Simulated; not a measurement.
# An extra electron or hole in a frame of liquid K2CO3 from 1100 K (108 atoms), part 2 of 4

Does an extra electron or hole in a frame of liquid K2CO3 from 1100 K (108 atoms) stay spread out, or do the atoms trap it?

Kohn-Sham DFT, PBE, PAW (set soft_2), plane waves.

The cell: 18 C, 54 O and 36 K. The network of bonds at the start is that of the classical potential that made the cell. Sampling is at Γ alone, for a cell whose shortest periodic width is 13 Å. The liquid is relaxed first.

So far. Step 2 (Single point at the start): The r.m.s. force at the start is 2.4 eV/Å.

## (3) Relaxation

The atoms are relaxed in the fixed cell, aiming at the force tolerance of the input.

input.yaml

```yaml
crystal:
  lattice:
    - [12.89176, 0.0, 0.0]
    - [0.0, 12.89176, 0.0]
    - [0.0, 0.0, 12.89176]
  atoms:
    [... the 108 atom lines of step 2 ...]
kpoints:
  mp_grid: { grid: [1, 1, 1] }
hamiltonian:
  xc: pbe
scf:
  occupations: { method: fixed }
output:
  forces: true
relax:
  f_tol: 0.06
  max_steps: 150
```

Command:

```console
> dft run input.yaml --threads 4 --pin off --max-ram 8192MiB --backend cpu --events-out ev --progress --plain --runs-dir out
```

Numbers of over 12 decimals in the logs are rounded to 6 here.

What it wrote:

```text
[...]
Crystal: 108 atoms, lattice volume = 2142.578 Å³
Basis set: ecut = 420 eV, 41923 PW (Γ), exchange–correlation on 180×180×180 points (8 copies of the dense FFT grid, shifted against one another)
Bands: 468, of which v1, the nominal top of the filled ones, is band 360 counted from 1 (359 counted from 0)
Symmetry: 1 space group operations
[...]
k-points: 1
[...]
SCF iter   1: F=—  HF=-90550.218146 eV  |F-HF|=—  |Δ(HF+E_count)|=         —  Δρ=2.86e-3  dr2=3.70e-1  ethr=1.77e-3  ⟨swp⟩=6.0  Hψ=1482  notcnv=0  defer=104
[...]
SCF iter   7: F=-90550.167717 eV  HF=-90550.167719 eV  |F-HF|=2.19e-6  |Δ(HF+E_count)|=   3.27e-5  Δρ=3.31e-5  dr2=2.35e-5  ethr=1.25e-8  ⟨swp⟩=2.0  Hψ=1612  notcnv=0
SCF 1 converged in 7 iterations: F = -90550.167717 eV  dr2 = 2.35e-5
[...]
relax step   1: F+E_penalty+E_count = -90550.16771664 eV  Δ(F+E_penalty+E_count) = +0.000e0 eV  max|allowed force component| = 8.932e0 eV/Å  Δτ_max = 0.0000 Å  (7 SCF iters, dr2 threshold 9.00e-5 eV, accepted)
[...]
relax step   2: F+E_penalty+E_count = -90560.23990701 eV  Δ(F+E_penalty+E_count) = -1.007e1 eV  max|allowed force component| = 4.591e0 eV/Å  Δτ_max = 0.1950 Å  (7 SCF iters, dr2 threshold 1.00e-4 eV, accepted)
[...]
relax step   3: F+E_penalty+E_count = -90564.49892845 eV  Δ(F+E_penalty+E_count) = -4.259e0 eV  max|allowed force component| = 2.250e0 eV/Å  Δτ_max = 0.1948 Å  (8 SCF iters, dr2 threshold 1.00e-4 eV, accepted)
relax step   4: F+E_penalty+E_count = -90566.24053089 eV  Δ(F+E_penalty+E_count) = -1.742e0 eV  max|allowed force component| = 1.649e0 eV/Å  Δτ_max = 0.1957 Å  (7 SCF iters, dr2 threshold 1.00e-4 eV, accepted)
relax step   5: F+E_penalty+E_count = -90567.44430916 eV  Δ(F+E_penalty+E_count) = -1.204e0 eV  max|allowed force component| = 1.385e0 eV/Å  Δτ_max = 0.1924 Å  (7 SCF iters, dr2 threshold 1.00e-4 eV, accepted)
relax step   6: F+E_penalty+E_count = -90568.30937675 eV  Δ(F+E_penalty+E_count) = -8.651e-1 eV  max|allowed force component| = 9.604e-1 eV/Å  Δτ_max = 0.1946 Å  (7 SCF iters, dr2 threshold 1.00e-4 eV, accepted)
relax step   7: F+E_penalty+E_count = -90568.77281014 eV  Δ(F+E_penalty+E_count) = -4.634e-1 eV  max|allowed force component| = 5.728e-1 eV/Å  Δτ_max = 0.1962 Å  (6 SCF iters, dr2 threshold 1.00e-4 eV, accepted)
relax step   8: F+E_penalty+E_count = -90569.11561914 eV  Δ(F+E_penalty+E_count) = -3.428e-1 eV  max|allowed force component| = 5.759e-1 eV/Å  Δτ_max = 0.1937 Å  (6 SCF iters, dr2 threshold 1.00e-4 eV, accepted)
relax step   9: F+E_penalty+E_count = -90569.52102913 eV  Δ(F+E_penalty+E_count) = -4.054e-1 eV  max|allowed force component| = 4.005e-1 eV/Å  Δτ_max = 0.2000 Å  (7 SCF iters, dr2 threshold 1.00e-4 eV, accepted)
relax step  10: F+E_penalty+E_count = -90569.92160078 eV  Δ(F+E_penalty+E_count) = -4.006e-1 eV  max|allowed force component| = 3.771e-1 eV/Å  Δτ_max = 0.2000 Å  (7 SCF iters, dr2 threshold 7.76e-5 eV, accepted)
relax step  11: F+E_penalty+E_count = -90570.15491296 eV  Δ(F+E_penalty+E_count) = -2.333e-1 eV  max|allowed force component| = 8.664e-1 eV/Å  Δτ_max = 0.1943 Å  (7 SCF iters, dr2 threshold 6.88e-5 eV, accepted)
relax step  12: F+E_penalty+E_count = -90570.39808500 eV  Δ(F+E_penalty+E_count) = -2.432e-1 eV  max|allowed force component| = 6.132e-1 eV/Å  Δτ_max = 0.2000 Å  (7 SCF iters, dr2 threshold 1.00e-4 eV, accepted)
relax step  13: F+E_penalty+E_count = -90570.56677370 eV  Δ(F+E_penalty+E_count) = -1.687e-1 eV  max|allowed force component| = 7.968e-1 eV/Å  Δτ_max = 0.1975 Å  (7 SCF iters, dr2 threshold 1.00e-4 eV, accepted)
relax step  14: F+E_penalty+E_count = -90570.31977149 eV  Δ(F+E_penalty+E_count) = +2.470e-1 eV  max|allowed force component| = 2.094e0 eV/Å  Δτ_max = 0.1953 Å  (7 SCF iters, dr2 threshold 1.00e-4 eV, rejected (line search))
relax step  15: F+E_penalty+E_count = -90570.65055497 eV  Δ(F+E_penalty+E_count) = -8.378e-2 eV  max|allowed force component| = 7.868e-1 eV/Å  Δτ_max = 0.0965 Å  (10 SCF iters, accepted)
relax step  16: F+E_penalty+E_count = -90570.72174975 eV  Δ(F+E_penalty+E_count) = -7.119e-2 eV  max|allowed force component| = 7.504e-1 eV/Å  Δτ_max = 0.1000 Å  (5 SCF iters, dr2 threshold 1.00e-4 eV, accepted)
relax step  17: F+E_penalty+E_count = -90570.82521613 eV  Δ(F+E_penalty+E_count) = -1.035e-1 eV  max|allowed force component| = 6.906e-1 eV/Å  Δτ_max = 0.1448 Å  (6 SCF iters, dr2 threshold 1.00e-4 eV, accepted)
relax step  18: F+E_penalty+E_count = -90570.87689709 eV  Δ(F+E_penalty+E_count) = -5.168e-2 eV  max|allowed force component| = 7.363e-1 eV/Å  Δτ_max = 0.1990 Å  (7 SCF iters, dr2 threshold 1.00e-4 eV, accepted)
relax step  19: F+E_penalty+E_count = -90571.02918481 eV  Δ(F+E_penalty+E_count) = -1.523e-1 eV  max|allowed force component| = 4.428e-1 eV/Å  Δτ_max = 0.2000 Å  (7 SCF iters, dr2 threshold 1.00e-4 eV, accepted)
relax step  20: F+E_penalty+E_count = -90571.10865972 eV  Δ(F+E_penalty+E_count) = -7.947e-2 eV  max|allowed force component| = 3.194e-1 eV/Å  Δτ_max = 0.2000 Å  (7 SCF iters, dr2 threshold 7.09e-5 eV, accepted)
[...]
relax step  49: F+E_penalty+E_count = -90572.02727590 eV  Δ(F+E_penalty+E_count) = +3.789e-3 eV  max|allowed force component| = 2.413e-1 eV/Å  Δτ_max = 0.0963 Å  (9 SCF iters, rejected (line search))
relax step  50: F+E_penalty+E_count = -90572.03460873 eV  Δ(F+E_penalty+E_count) = -3.544e-3 eV  max|allowed force component| = 6.495e-2 eV/Å  Δτ_max = 0.0482 Å  (9 SCF iters, accepted)
relax step  51: F+E_penalty+E_count = -90572.03757172 eV  Δ(F+E_penalty+E_count) = -2.963e-3 eV  max|allowed force component| = 4.626e-2 eV/Å  Δτ_max = 0.0487 Å  (8 SCF iters, accepted)
relax step  52: F+E_penalty+E_count = -90572.04073506 eV  Δ(F+E_penalty+E_count) = -3.163e-3 eV  max|allowed force component| = 1.066e-1 eV/Å  Δτ_max = 0.0731 Å  (8 SCF iters, accepted)
[...]
relax step  57: F+E_penalty+E_count = -90572.05344381 eV  Δ(F+E_penalty+E_count) = +3.732e-3 eV  max|allowed force component| = 1.085e0 eV/Å  Δτ_max = 0.1739 Å  (5 SCF iters, dr2 threshold 1.00e-4 eV, rejected (line search))
relax step  58: F+E_penalty+E_count = -90572.08009136 eV  Δ(F+E_penalty+E_count) = -2.292e-2 eV  max|allowed force component| = 5.027e-1 eV/Å  Δτ_max = 0.0852 Å  (9 SCF iters, accepted)
[...]
relax step  63: F+E_penalty+E_count = -90572.17603950 eV  Δ(F+E_penalty+E_count) = +5.546e-3 eV  max|allowed force component| = 2.474e-1 eV/Å  Δτ_max = 0.2000 Å  (10 SCF iters, rejected (line search))
relax step  64: F+E_penalty+E_count = -90572.19862691 eV  Δ(F+E_penalty+E_count) = -1.704e-2 eV  max|allowed force component| = 9.969e-2 eV/Å  Δτ_max = 0.0982 Å  (9 SCF iters, accepted)
relax step  65: F+E_penalty+E_count = -90572.21081647 eV  Δ(F+E_penalty+E_count) = -1.219e-2 eV  max|allowed force component| = 1.761e-1 eV/Å  Δτ_max = 0.0954 Å  (9 SCF iters, accepted)
[...]
relax step  67: F+E_penalty+E_count = -90572.23353867 eV  Δ(F+E_penalty+E_count) = -9.666e-3 eV  max|allowed force component| = 4.307e-1 eV/Å  Δτ_max = 0.0823 Å  (5 SCF iters, dr2 threshold 9.77e-5 eV, accepted)
relax step  68: F+E_penalty+E_count = -90572.25078338 eV  Δ(F+E_penalty+E_count) = -1.724e-2 eV  max|allowed force component| = 3.693e-1 eV/Å  Δτ_max = 0.0836 Å  (5 SCF iters, dr2 threshold 1.00e-4 eV, accepted)
relax step  69: F+E_penalty+E_count = -90572.28426849 eV  Δ(F+E_penalty+E_count) = -3.349e-2 eV  max|allowed force component| = 3.692e-1 eV/Å  Δτ_max = 0.1977 Å  (7 SCF iters, dr2 threshold 1.00e-4 eV, accepted)
relax step  70: F+E_penalty+E_count = -90572.29090995 eV  Δ(F+E_penalty+E_count) = -6.641e-3 eV  max|allowed force component| = 7.409e-1 eV/Å  Δτ_max = 0.1384 Å  (6 SCF iters, dr2 threshold 1.00e-4 eV, accepted)
relax step  71: F+E_penalty+E_count = -90572.34453930 eV  Δ(F+E_penalty+E_count) = -5.363e-2 eV  max|allowed force component| = 2.013e-1 eV/Å  Δτ_max = 0.2000 Å  (6 SCF iters, dr2 threshold 1.00e-4 eV, accepted)
relax step  72: F+E_penalty+E_count = -90572.37494360 eV  Δ(F+E_penalty+E_count) = -3.040e-2 eV  max|allowed force component| = 2.182e-1 eV/Å  Δτ_max = 0.2000 Å  (9 SCF iters, accepted)
relax step  73: F+E_penalty+E_count = -90572.38210709 eV  Δ(F+E_penalty+E_count) = -7.163e-3 eV  max|allowed force component| = 6.697e-1 eV/Å  Δτ_max = 0.2000 Å  (9 SCF iters, accepted)
relax step  74: F+E_penalty+E_count = -90572.38962450 eV  Δ(F+E_penalty+E_count) = -7.517e-3 eV  max|allowed force component| = 5.112e-1 eV/Å  Δτ_max = 0.0517 Å  (5 SCF iters, dr2 threshold 1.00e-4 eV, accepted)
relax step  75: F+E_penalty+E_count = -90572.42322353 eV  Δ(F+E_penalty+E_count) = -3.360e-2 eV  max|allowed force component| = 4.847e-2 eV/Å  Δτ_max = 0.1797 Å  (7 SCF iters, dr2 threshold 1.00e-4 eV, accepted)
relax step  76: F+E_penalty+E_count = -90572.42322526 eV  Δ(F+E_penalty+E_count) = -1.727e-6 eV  max|allowed force component| = 4.854e-2 eV/Å  Δτ_max = 0.0000 Å  (4 SCF iters, accepted)
relax step  77: F+E_penalty+E_count = -90572.42705136 eV  Δ(F+E_penalty+E_count) = -3.826e-3 eV  max|allowed force component| = 2.546e-1 eV/Å  Δτ_max = 0.0888 Å  (9 SCF iters, accepted)
relax step  78: F+E_penalty+E_count = -90572.43085874 eV  Δ(F+E_penalty+E_count) = -3.807e-3 eV  max|allowed force component| = 1.081e-1 eV/Å  Δτ_max = 0.0162 Å  (4 SCF iters, dr2 threshold 6.48e-5 eV, accepted)
[...]
relax step  79: F+E_penalty+E_count = -90572.43536449 eV  Δ(F+E_penalty+E_count) = -4.506e-3 eV  max|allowed force component| = 1.938e-2 eV/Å  Δτ_max = 0.0542 Å  (8 SCF iters, accepted)
SCF converged after 8 iterations
Free energy (F): -90572.435364 eV
[...]
Internal energy: -90572.435364 eV  (E = F + TS)
E sigma→0 (E₀):  -90572.435364 eV
Fermi energy:    2.646362 eV
[...]
--- Forces (eV/Å), atoms counted from 1 ---
  atom   1  C     -0.00039192    -0.00268734    -0.00357301
  atom   2  O     -0.00230261    -0.00140989    -0.00147827
  atom   3  O     -0.00040480     0.00105848    -0.00366406
  atom   4  O      0.00075028    -0.00010444    -0.00343724
  atom   5  C     -0.00530831    -0.00201806    -0.00276170
  atom   6  O      0.00205997     0.00188934    -0.00061627
  atom   7  O      0.00343180     0.00176985    -0.00026590
  atom   8  O      0.00060937     0.00275282     0.00371884
  atom   9  C     -0.00037842     0.00621992    -0.00400733
  atom  10  O     -0.00117138    -0.00424226     0.00035472
  atom  11  O      0.00658593    -0.00243799     0.00199927
  atom  12  O      0.00005554    -0.00324834     0.00543820
  atom  13  C     -0.00207014     0.00312696    -0.00183523
  atom  14  O      0.00313489    -0.00243865     0.00209349
[...]
atom 107  K     -0.00182961     0.00249630     0.00030024
  atom 108  K      0.00217913     0.00178149    -0.00099744
  max |Σ_I F_I| component: 6.41e-5 eV/Å
--- Relaxed structure (79 steps of the walk, 72 accepted, 0 SCFs on fresh bases) ---
  F+E_penalty+E_count = -90572.43536449 eV   max|allowed force component| = 1.938e-2 eV/Å
  atoms:
    - { symbol: C, position: [0.254473, 0.395063, 0.652012] }
    - { symbol: O, position: [0.164016, 0.350838, 0.651125] }
    - { symbol: O, position: [0.339598, 0.340842, 0.645844] }
    - { symbol: O, position: [0.261296, 0.495661, 0.662148] }
[...]
- { symbol: K, position: [0.254227, 0.193849, 0.761940] }
```

Elapsed: 27 min, on 4 threads of Arm Neoverse V1, shared host; peak memory 2.6 GiB; 1.8 h of CPU time.

The relaxation converged after 79 steps, 22.3 eV below its start, with a largest force component of 0.019 eV/Å.

## (4) Single point at the relaxed geometry

One more single point at the end of the walk gives the fuller output and checks the residual forces.

input.yaml

```yaml
crystal:
  lattice:
    - [12.89176, 0.0, 0.0]
    - [0.0, 12.89176, 0.0]
    - [0.0, 0.0, 12.89176]
  atoms:
    - { symbol: C, position: [0.25447, 0.39506, 0.65201] }
    - { symbol: O, position: [0.16402, 0.35084, 0.65113] }
    - { symbol: O, position: [0.3396, 0.34084, 0.64584] }
    - { symbol: O, position: [0.2613, 0.49566, 0.66215] }
    - { symbol: C, position: [0.95581, 0.5542, 0.0586] }
    - { symbol: O, position: [0.99925, 0.63506, 0.10116] }
    [... 96 atom lines left out ...]
    - { symbol: K, position: [0.85914, 0.6477, 0.26062] }
    - { symbol: K, position: [0.03573, 0.74268, 0.92188] }
    - { symbol: K, position: [0.61214, 0.60472, 0.37647] }
    - { symbol: K, position: [0.29075, 0.20906, 0.19359] }
    - { symbol: K, position: [0.71041, 0.37316, 0.11736] }
    - { symbol: K, position: [0.25423, 0.19385, 0.76194] }
kpoints:
  mp_grid: { grid: [1, 1, 1] }
hamiltonian:
  xc: pbe
scf:
  occupations: { method: fixed }
output:
  forces: true
  stress: true
  populations: true
  dos:
    method: { smearing: { sigma: 0.15 } }
    de: 0.1
    projected: { site_lists: { C: [C], K: [K], O: [O] } }
  eigenvalues: true
  write_density: true
  write_potential: true
  volumetric_format: npy
```

What it wrote:

```text
[...]
Crystal: 108 atoms, lattice volume = 2142.578 Å³
Basis set: ecut = 420 eV, 41923 PW (Γ), exchange–correlation on 180×180×180 points (8 copies of the dense FFT grid, shifted against one another)
Bands: 468, of which v1, the nominal top of the filled ones, is band 360 counted from 1 (359 counted from 0)
Symmetry: 1 space group operations
[...]
k-points: 1
[...]
SCF iter   1: F=—  HF=-90572.418745 eV  |F-HF|=—  |Δ(HF+E_count)|=         —  Δρ=1.55e-3  dr2=7.62e-2  ethr=1.77e-3  ⟨swp⟩=5.0  Hψ=1631  notcnv=0  defer=106
[...]
SCF iter  10: F=-90572.435358 eV  HF=-90572.435358 eV  |F-HF|=6.20e-9  |Δ(HF+E_count)|=   3.39e-8  Δρ=7.24e-7  dr2=1.52e-8  ethr=1.39e-11  ⟨swp⟩=21.0  Hψ=4381  notcnv=0
SCF 1 converged in 10 iterations: F = -90572.435358 eV  dr2 = 1.52e-8
[...]
WARN: The input density's exchange-correlation potential varies sharply where the density is thin. Do not read a vacuum level from v_tot or v_xc, or from such a field of the output density. On a cell that repeats whose density bears no net charge and no dipole along the vacuum's axis use v_es (v_loc + v_h of the components); [...]
SCF converged after 10 iterations
Free energy (F): -90572.435358 eV
[...]
Internal energy: -90572.435358 eV  (E = F + TS)
E sigma→0 (E₀):  -90572.435358 eV
Fermi energy:    2.646481 eV
[...]
--- Forces (eV/Å), atoms counted from 1 ---
  atom   1  C      0.00511824    -0.00079525    -0.00281620
  atom   2  O     -0.00579358    -0.00319596    -0.00190703
  atom   3  O     -0.00201778     0.00154445    -0.00367456
  atom   4  O      0.00026217    -0.00056637    -0.00363908
  atom   5  C     -0.00328832     0.00191722    -0.00467045
  atom   6  O      0.00100872    -0.00041258    -0.00084809
  atom   7  O      0.00327478     0.00079698     0.00002169
  atom   8  O     -0.00011038     0.00205701     0.00536721
  atom   9  C     -0.00080309     0.00742747    -0.00484036
  atom  10  O     -0.00115409    -0.00294772    -0.00021505
  atom  11  O      0.00760553    -0.00287154     0.00269751
  atom  12  O     -0.00047541    -0.00528736     0.00600486
  atom  13  C      0.00300743     0.00396986    -0.00287323
  atom  14  O      0.00237852    -0.00284887     0.00248783
[...]
atom 107  K     -0.00208398     0.00250100     0.00039865
  atom 108  K      0.00216963     0.00155042    -0.00107871
  max |Σ_I F_I| component: 4.67e-5 eV/Å
--- Stress (GPa, compression-positive) ---
       -0.720166       0.216380       0.220376
        0.216380      -0.732326      -0.018913
        0.220376      -0.018913      -0.443879
  P = ⅓ Tr σ = -0.6321 GPa (-6.321 kbar)
--- Band table (eV) ---
[...]
--- Löwdin populations: 108 sites ---
  site symbol       q [e]
     0      C      3.3567
     1      O      6.6614
     2      O      6.6718
[...]
107      K      8.1547
  spilling = 0.007817 (of n_electrons = 720.000000)
```

The job ended after 48 s (4 threads; peak memory 2.9 GiB).

The program notes that the exchange-correlation potential is rough where the density is thin.

The run gave:

- free energy: -90572.4354 eV
- free energy per atom: -838.6337 eV/atom
- SCF cycles: 10
- pressure: -0.6321 GPa
- r.m.s. force component: 0.00427 eV/Å
- longest force: 0.0232 eV/Å
- Fermi energy: 2.646 eV
- gap (highest filled to lowest empty level): 2.833 eV
- spilling of the projection: 0.007817

Löwdin charges by element and coordination (they lack the spilled electrons, 0.052 e an atom on average):

```tsv
element	coordination	atoms	mean charge (e)	spread	least	most
C	all	18	0.640	0.0082	0.622	0.655
K	all	36	0.847	0.0092	0.831	0.872
K	4	1	0.858	0	0.858	0.858
K	5	6	0.858	0.0091	0.848	0.872
K	6	14	0.845	0.0057	0.836	0.856
K	7	15	0.844	0.0084	0.831	0.857
O	all	54	-0.674	0.0134	-0.701	-0.645
O	4	9	-0.664	0.0125	-0.679	-0.645
O	5	29	-0.674	0.0115	-0.699	-0.649
O	6	16	-0.679	0.014	-0.701	-0.658
```

Density of states as counts of states in windows of 1 eV (from the Fermi level), total and the larger projections:

```tsv
from (eV)	to (eV)	total	O p	K s	C p	O s	K p
-14	-13	6.6	0.0	0.0	0.0	0.0	6.5
-13	-12	204.6	1.9	0.5	0.3	0.3	201.4
-12	-11	4.8	0.0	0.0	0.0	0.0	4.8
-11	-8	0.0	0.0	0.0	0.0	0.0	0.0
-8	-7	35.4	19.1	0.9	0.0	10.6	0.5
-7	-6	1.5	0.9	0.0	0.2	0.3	0.0
-6	-5	107.0	67.5	1.0	25.1	10.8	1.0
-5	-4	0.1	0.0	0.0	0.0	0.0	0.0
-4	-3	0.0	0.0	0.0	0.0	0.0	0.0
-3	-2	14.1	13.1	0.6	0.0	0.0	0.1
-2	-1	129.9	125.2	1.5	0.1	0.1	0.7
-1	0	31.4	30.9	0.0	0.0	0.0	0.1
0	1	4.6	4.5	0.0	0.0	0.0	0.0
1	2	0.0	0.0	0.0	0.0	0.0	0.0
2	3	1.8	0.0	1.5	0.0	0.2	0.0
3	4	7.7	0.3	5.8	0.1	0.4	0.1
4	5	22.2	1.8	12.8	2.1	0.9	0.1
```

With fixed occupations the program's Fermi level is the highest filled level; weight inside the gap is the broadening of levels at its edges.

Between -26 and -14 eV lie 108 more states.

The stored curve holds about 648 of the 720 electrons; the rest, give or take the few that broadening carries across the Fermi level, lie in deeper levels below its range.

The levels nearest the highest filled one (over half full), pooled over k-points and spins:

```tsv
level less the highest filled one (eV)	occupation
-0.142	2
-0.124	2
-0.0958	2
-0.0594	2
-0.0142	2
0	2
2.83	0
3.49	0
3.69	0
3.81	0
3.94	0
4.08	0
```

Valence density in the bc plane at fractional x = 0.244, with atoms of C and O and K within 0.2 Å of it. It is the smooth field of the valence electrons, not physical close to the nuclei.

Ten steps, logarithmic in the rise over the least value, from '0' (0.0 e/Å³) to '9' (6.2 e/Å³), each cell a mean:
```
752135787777764211111356653110013678
531124565568997410002589974211001355
100001222347986310002479863110000011
000012343223443100001234431000000000
000136787421110000000011211000000000
111147898621011111110013454210000000
443236787521233345542125776420000123
776322343223566679974225676421112246
886310000123567778974112443211122346
553210000012345445542100111001122234
111000000000111111111001111111222111
000000011000000000111112343212221100
000000111110112221122223444211111100
000000011222245542111112333110123321
210000012344567653100134442101257864
421000012345677642101368974211369986
642100011234566532101479985211257877
753111333222468763101246753111123467
874213676522367763100012221121112468
985224677531234432100000001121111479
653112455310011112210000000010001246
221001122111000134542100000000000122
431012333332100246653111100000001345
752124666654321134542122221000003578
```
Columns run along b (12.9 Å), rows up along c (12.9 Å). Atoms in or near the plane, at fractional coordinates: C at (0.40, 0.65), O at (0.00, 0.19), O at (0.92, 0.35), O at (0.35, 0.92), O at (0.66, 0.31), O at (0.65, 0.91), K at (0.19, 0.76).

Electrostatic potential energy in the bc plane at fractional x = 0.244, with atoms of C and O and K within 0.2 Å of it. With pseudopotentials it is smooth inside the atoms' cores, unlike the true potential.

Values in eV, 13 rows by 16 columns, each cell a mean:
```
-11   5   0 -17 -28 -24  -3   6   6   4 -18  -2   7   7   0 -22
  4   5   5   4   3 -16  -2   7   7   5 -17   1   8   8   6   4
  6   4 -16 -26  -1   7   7   7   7   7   5   4   6   7   7   7
  3   5 -15 -25  -1   4  -3  -1   0   5  -8 -20   0   7   8   6
-25   5   6   5   7  -7 -36 -25 -18   6  -1  -7   3   7   7  -2
  6   8   6   6   7   6   2   5   6   6   7   6   6   4   5   6
  7   7   5   4   6   8   8   7   4   4   7   7   6   3   5   7
  8   7   6   6   7   4  -2   5   6   6   6   6   7   7   1   5
 -1   7   7   7   5 -22 -27   5   8   6 -24  -8   8   7 -29 -23
-16   6   3  -3   3   0 -20   2   8   8  -7   1   5   6   4 -23
-23   6  -4 -23  -3   7   1   6   6   7   7   6   2   3   6 -19
  5   7   5   2   5   7   6   0  -2   5   7   6   5   5   6   5
-10   6   5  -2 -11   3   5  -4  -7   5   6   6   6   5   0 -20
```
Columns run along b (12.9 Å; values clipped at the 3rd and 97th percentile), rows up along c (12.9 Å). Atoms in or near the plane, at fractional coordinates: C at (0.40, 0.65), O at (0.00, 0.19), O at (0.92, 0.35), O at (0.35, 0.92), O at (0.66, 0.31), O at (0.65, 0.91), K at (0.19, 0.76).

Filled and empty levels are parted by 2.83 eV (at Γ alone); a semilocal functional tends to put such gaps too low. In a disordered cell it changes from sample to sample and from frame to frame. Mean Löwdin charges: C +0.64, K +0.85, O -0.67 e (they miss 0.78 % of the electrons, so they add up to more than the cell's charge). The largest share in the top eV of filled states is O p (100 % of the projected weight), and in the lowest eV of empty states K s (86 % of the projected weight).

(Continued in part 3 of 4.)

[Logs are printed without paths, hosts, clocks, repeated set-up lines and the standing remarks that a program may print on its own settings, such as how far it seeks lower states.]

[Hosts, paths, dates, database ids (printed as entryN), source tags and the programs' standing remarks are cut or masked in the printed files.]
